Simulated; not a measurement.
## BaCuAgS2 (built on the sites of a database entry of BaAg2S2): phonon inputs changed

Which inputs matter for the phonons of BaCuAgS2 (built on the sites of a database entry of BaAg2S2), and which break the run?

Program: an electronic-structure code. Level of theory: DFT PBEsol, scalar-relativistic, plane waves, PAW. Results are calculated unless marked as measured.

Report form: the programs' logs are mostly left out.

The structure was built from a prototype and need not be the compound's stable phase.

### 1. Set-up

It takes space group P3m1 (No. 156, trigonal). The conventional cell has a = 4.173 Å, b = 4.173 Å, c = 7.039 Å, α = 90.00°, β = 90.00°, γ = 120.00°. Nearest to Ba lie 6 S at 3.06 to 3.10 Å. Nearest to Ag lie 4 S at 2.51 to 2.52 Å. Nearest to Cu lie 4 S at 2.45 to 2.53 Å. Nearest to S lie 1 Ag at 2.52 Å and 3 Cu at 2.53 Å and 3 Ba at 3.06 Å. Nearest to S lie 1 Cu at 2.45 Å and 3 Ag at 2.51 Å and 3 Ba at 3.10 Å. Farther neighbours and most contacts between anions are not listed.

### 2. Zone-centre response

The cell comes from relaxations at this level that are not shown. The zone centre comes first: it holds the modes that light can see, as far as symmetry allows. The response to a homogeneous field gives the Born charges and the dielectric tensor.

File input.yaml:

```yaml
crystal:
  lattice:
    - [4.1732837982, 2.7775e-06, 0.0]
    - [-2.0866443044, 3.6141683977, 0.0]
    - [0.0, 0.0, 7.039473166]
  atoms:
    - { symbol: Ba, position: [0.0, 0.0, 0.0010025485] }
    - { symbol: Ag, position: [0.3333333333, 0.6666666667, 0.6270319619] }
    - { symbol: Cu, position: [0.6666666667, 0.3333333333, 0.3774962141] }
    - { symbol: S, position: [0.3333333333, 0.6666666667, 0.2695753171] }
    - { symbol: S, position: [0.6666666667, 0.3333333333, 0.7248939584] }
kpoints:
  mp_grid: { grid: [6, 6, 4] }
hamiltonian:
  xc: pbesol
scf:
  occupations: { method: fixed }
output:
  eigenvalues: true
phonons:
  method: dfpt
  dielectric: true
  rigid_motions: translations
```

The run is started by

```
dft run input.yaml --threads 8 --pin off --max-ram 14336MiB --backend cpu --events-out ev --progress --plain --runs-dir out
```

Elapsed: 1.9 min, on 8 threads of Arm Neoverse V2, shared host; peak memory 3.9 GiB; 14 min of CPU time.

This step gave:

| Item | Value |
| --- | --- |
| gap on the k-mesh | 0.8037 eV |
| volume per atom | 21.24 Å³ |
| sum-rule residual before enforcement | 1.01e-4 eV/Å² |
| miss of the charge sum rule | 0.003119 e |
| estimated error of the dielectric tensor | 0.06790 |
| estimated error of the Born charges | 0.03254 e |
| point group | 3m |
| highest optical mode at the zone centre (no LO-TO term) | 288.1 cm⁻¹ |
| lowest optical zone-centre mode | -22.09 cm⁻¹ |
| mean high-frequency dielectric constant | 8.748 |
| largest Born charge (third of the trace) | 2.899 e |
| top of the zone-centre spectrum with the field | 293.0 cm⁻¹ |

Without the LO-TO term. Patterns of degenerate modes are one choice out of their space. Modes at Γ, with each element's share of the kinetic energy (negative means imaginary):

```tsv
mode	frequency (cm⁻¹)	symmetry	Ba %	Ag %	Cu %	S %
1	-22.1	E	16	0	73	11
2	-22.1	E	16	0	73	11
3	0.0	acoustic	37	29	17	17
4	0.0	acoustic	37	29	17	17
5	0.0	acoustic	37	29	17	17
6	58.5	E	14	58	9	18
7	58.5	E	14	58	9	18
8	80.4	A1	0	37	61	2
9	123.0	A1	45	29	22	5
10	139.5	E	32	1	0	67
11	139.5	E	32	1	0	67
12	176.5	A1	18	2	0	80
13	232.2	E	1	12	0	87
14	232.2	E	1	12	0	87
15	288.1	A1	0	4	0	96
```

Displacements in mode 2 (-22.1 cm⁻¹), the largest set to 1:
```
Ba1 -0.04 -0.32  0.00
Ag2  0.00  0.02  0.00
Cu3  0.11  1.00  0.00
S4  -0.06 -0.50  0.00
S5  -0.02 -0.20  0.00
```

Displacements in mode 14 (232.2 cm⁻¹), the largest set to 1:
```
Ba1 -0.05  0.00  0.00
Ag2 -0.20  0.00  0.00
Cu3  0.03  0.00  0.00
S4  -0.17  0.00  0.00
S5   1.00  0.02  0.00
```

Before it was imposed, the acoustic sum rule was missed by 1.0e-4 eV/Å² and the charge sum rule by 0.0031 e. Small misses are needed for a sound result but don't prove that mesh and cutoff are converged. The lowest optical mode is imaginary, 22.1i cm⁻¹, so the energy falls along it.

The log warns of the k mesh: “the force constants stand on the 6×6×4 k-mesh, whose period is 10.31 times the interband length at k = (0.0000, 0.0000, 0.0000), direct gap 0.804 eV, under 14: take them and everything formed from them as unconverged”.

### 3. The dispersion

The mesh has a single point along some directions, so zone-edge points there are not solved. Linear response on a 2×2×1 q mesh gives force constants as far as a supercell of that size would, and the tensors from the zone-centre run are typed in so that the long-range dipole term is interpolated apart.

input.yaml, the sections that differ from step 2:

```yaml
phonons:
  method: dfpt
  qmesh: [2, 2, 1]
  temperatures: { t_max: 1000, t_step: 50 }
  qpath:
    path:
      - [[0.0, 0.0, 0.0], [0.5, 0.0, 0.0], [0.33333333, 0.33333333, 0.0], [0.0, 0.0, 0.0], [0.0, 0.0, 0.5], [0.5, 0.0, 0.5], [0.33333333, 0.33333333, 0.5], [0.0, 0.0, 0.5]]
      - [[0.5, 0.0, 0.5], [0.5, 0.0, 0.0]]
      - [[0.33333333, 0.33333333, 0.5], [0.33333333, 0.33333333, 0.0]]
    npoints: 10
  non_analytic_term:
    high_frequency_dielectric_tensor: [[8.7176, 0.0, 0.0], [0.0, 8.7176, 0.0], [0.0, 0.0, 8.8091]]
    born_effective_charges:
      - { species: Ba, tensor: [[2.5207, 0.0, 0.0], [0.0, 2.5207, 0.0], [0.0, 0.0, 3.6544]] }
      - { species: Ag, tensor: [[1.0629, 0.0, 0.0], [0.0, 1.0629, 0.0], [0.0, 0.0, 0.5343]] }
      - { species: Cu, tensor: [[1.1777, 0.0, 0.0], [0.0, 1.1777, 0.0], [0.0, 0.0, 0.7022]] }
      - { species: S, tensor: [[-2.48, 0.0, 0.0], [0.0, -2.48, 0.0], [0.0, 0.0, -2.4242]] }
      - { species: S, tensor: [[-2.2814, 0.0, 0.0], [0.0, -2.2814, 0.0], [0.0, 0.0, -2.4667]] }
    source: "zone-centre run at this cell"
# crystal, kpoints, hamiltonian, scf, output: as in step 2
```

Wall time 88 s (8 threads); peak memory 1.2 GiB.

Numbers from this step:

```
sum-rule residual before enforcement                          : 3.67e-5 eV/Å²
lowest optical zone-centre mode                               : -22.1 cm⁻¹
lowest mode on the q mesh (acoustic modes at Γ apart)         : -30.79 cm⁻¹
highest frequency at a solved wavevector (no LO-TO term at Γ) : 294.3 cm⁻¹
```

Frequencies (cm⁻¹) solved at each irreducible wavevector; negative means imaginary. Frequencies by wavevector, by row:

```tsv
q in reciprocal lattice units	star	mode 1	mode 2	mode 3	mode 4	mode 13	mode 14	mode 15
0 0 0	1	-22.1	-22.1	0	0	232.2	232.2	288.1
0 -0.5 0	3	-30.8	37.6	53.3	62.9	260.1	266	294.3
```

Symmetry leaves 2 wavevectors to solve. The lowest mode among them, the acoustic zeros apart, lies at q = (0, -0.5, 0) and is imaginary, 30.8i cm⁻¹, so the energy falls along it.

### 4. Test: one atom moved

The change under test: one atom moved. Away from rest the second derivatives are not those of a minimum. Against the base run the input also has no typed dielectric and Born tensors, no q mesh and a cap on SCF iterations.

File input.yaml:

```yaml
crystal:
  lattice:
    - [4.1732837982, 2.7775e-06, 0.0]
    - [-2.0866443044, 3.6141683977, 0.0]
    - [0.0, 0.0, 7.039473166]
  atoms:
    - { symbol: Ba, position: [0.0191695492, -1.47e-08, 0.0010025485] }
    - { symbol: Ag, position: [0.3333333333, 0.6666666667, 0.6270319619] }
    - { symbol: Cu, position: [0.6666666667, 0.3333333333, 0.3774962141] }
    - { symbol: S, position: [0.3333333333, 0.6666666667, 0.2695753171] }
    - { symbol: S, position: [0.6666666667, 0.3333333333, 0.7248939584] }
kpoints:
  mp_grid: { grid: [6, 6, 4] }
hamiltonian:
  xc: pbesol
scf:
  occupations: { method: fixed }
  max_iter: 80
output:
  eigenvalues: true
phonons:
  method: dfpt
```

The job ended after 69 s (8 threads; peak memory 1.4 GiB).

The run finished. A setting was moved off its sound value on purpose, so it serves as a test and not as the result.

The fault put into the input: an atom off its rest position.

### 5. Test: a typed displacement of 0.002 Å

The change under test: a typed displacement of 0.002 Å. A short step drowns in force noise and a long one picks up anharmonic terms. Against the base run the input also has finite displacements, to which this key belongs, in place of linear response, in the unit cell and no typed dielectric and Born tensors.

input.yaml, as its differences from that of step 4:

```diff
@@ -6,3 +6,3 @@
   atoms:
-    - { symbol: Ba, position: [0.0191695492, -1.47e-08, 0.0010025485] }
+    - { symbol: Ba, position: [0.0, 0.0, 0.0010025485] }
     - { symbol: Ag, position: [0.3333333333, 0.6666666667, 0.6270319619] }
@@ -17,3 +17,2 @@
   occupations: { method: fixed }
-  max_iter: 80
 output:
@@ -21,2 +20,4 @@
 phonons:
-  method: dfpt
+  method: fd
+  supercell: [1, 1, 1]
+  amplitude: 0.002
```

It took 21 s on 8 threads; peak memory 0.6 GiB.

This step gave:

```
sum-rule residual before enforcement : 7.85e-4 eV/Å²
```

Without the LO-TO term. Patterns of degenerate modes are one choice out of their space. The modes at Γ (shares of kinetic energy by element, %) (negative means imaginary):

(Unchanged from step 2.)

With finite displacements and a typed displacement of 0.002 Å in place of linear response, the modes at Γ move by less than 0.1 cm⁻¹.

### 6. Summary of results

```yaml
highest_optical_mode_at_the_zone_centre_no_lo_to_term_base: 288 cm⁻¹
lowest_optical_zone_centre_mode_base: -22.1 cm⁻¹
highest_optical_mode_at_the_zone_centre_no_lo_to_term_a_typed_displacement_of_0p002_a: 288 cm⁻¹
lowest_optical_zone_centre_mode_a_typed_displacement_of_0p002_a: -22.1 cm⁻¹
```

With one atom moved the lowest optical mode at Γ goes from -22.1 to -24.1 cm⁻¹ and the highest from 288.1 to 288.9 cm⁻¹, and the result is not to be trusted. With finite displacements and a typed displacement of 0.002 Å in place of linear response, the modes at Γ move by less than 0.1 cm⁻¹. The base run itself has imaginary modes: it ran to its end, but the structure is not a minimum. With the field response the log warns that the k mesh is coarse for the force constants too, so the frequencies may not be converged. The q mesh is too sparse to interpolate, so only the solved wavevectors are given. The program warns that the interpolation holds no quadrupole term, so branches close to Γ can be off in this crystal. In at least one run the field response is not settled by the k meshes in reach, so its dielectric tensor, Born charges and longitudinal modes are rough. Spin-orbit coupling is left out, which can matter for the heavy elements here. The starting cell was built on a prototype and not taken from a measurement, so the phase need not exist. These are harmonic frequencies at zero temperature: anharmonic shifts, linewidths and thermal expansion are left out.

[Logs are printed without paths, hosts, clocks, repeated set-up lines and the standing remarks that a program may print on its own settings, such as how far it seeks lower states.]

[Hosts, paths, dates, database ids (printed as entryN), source tags and the programs' standing remarks are cut or masked in the printed files.]
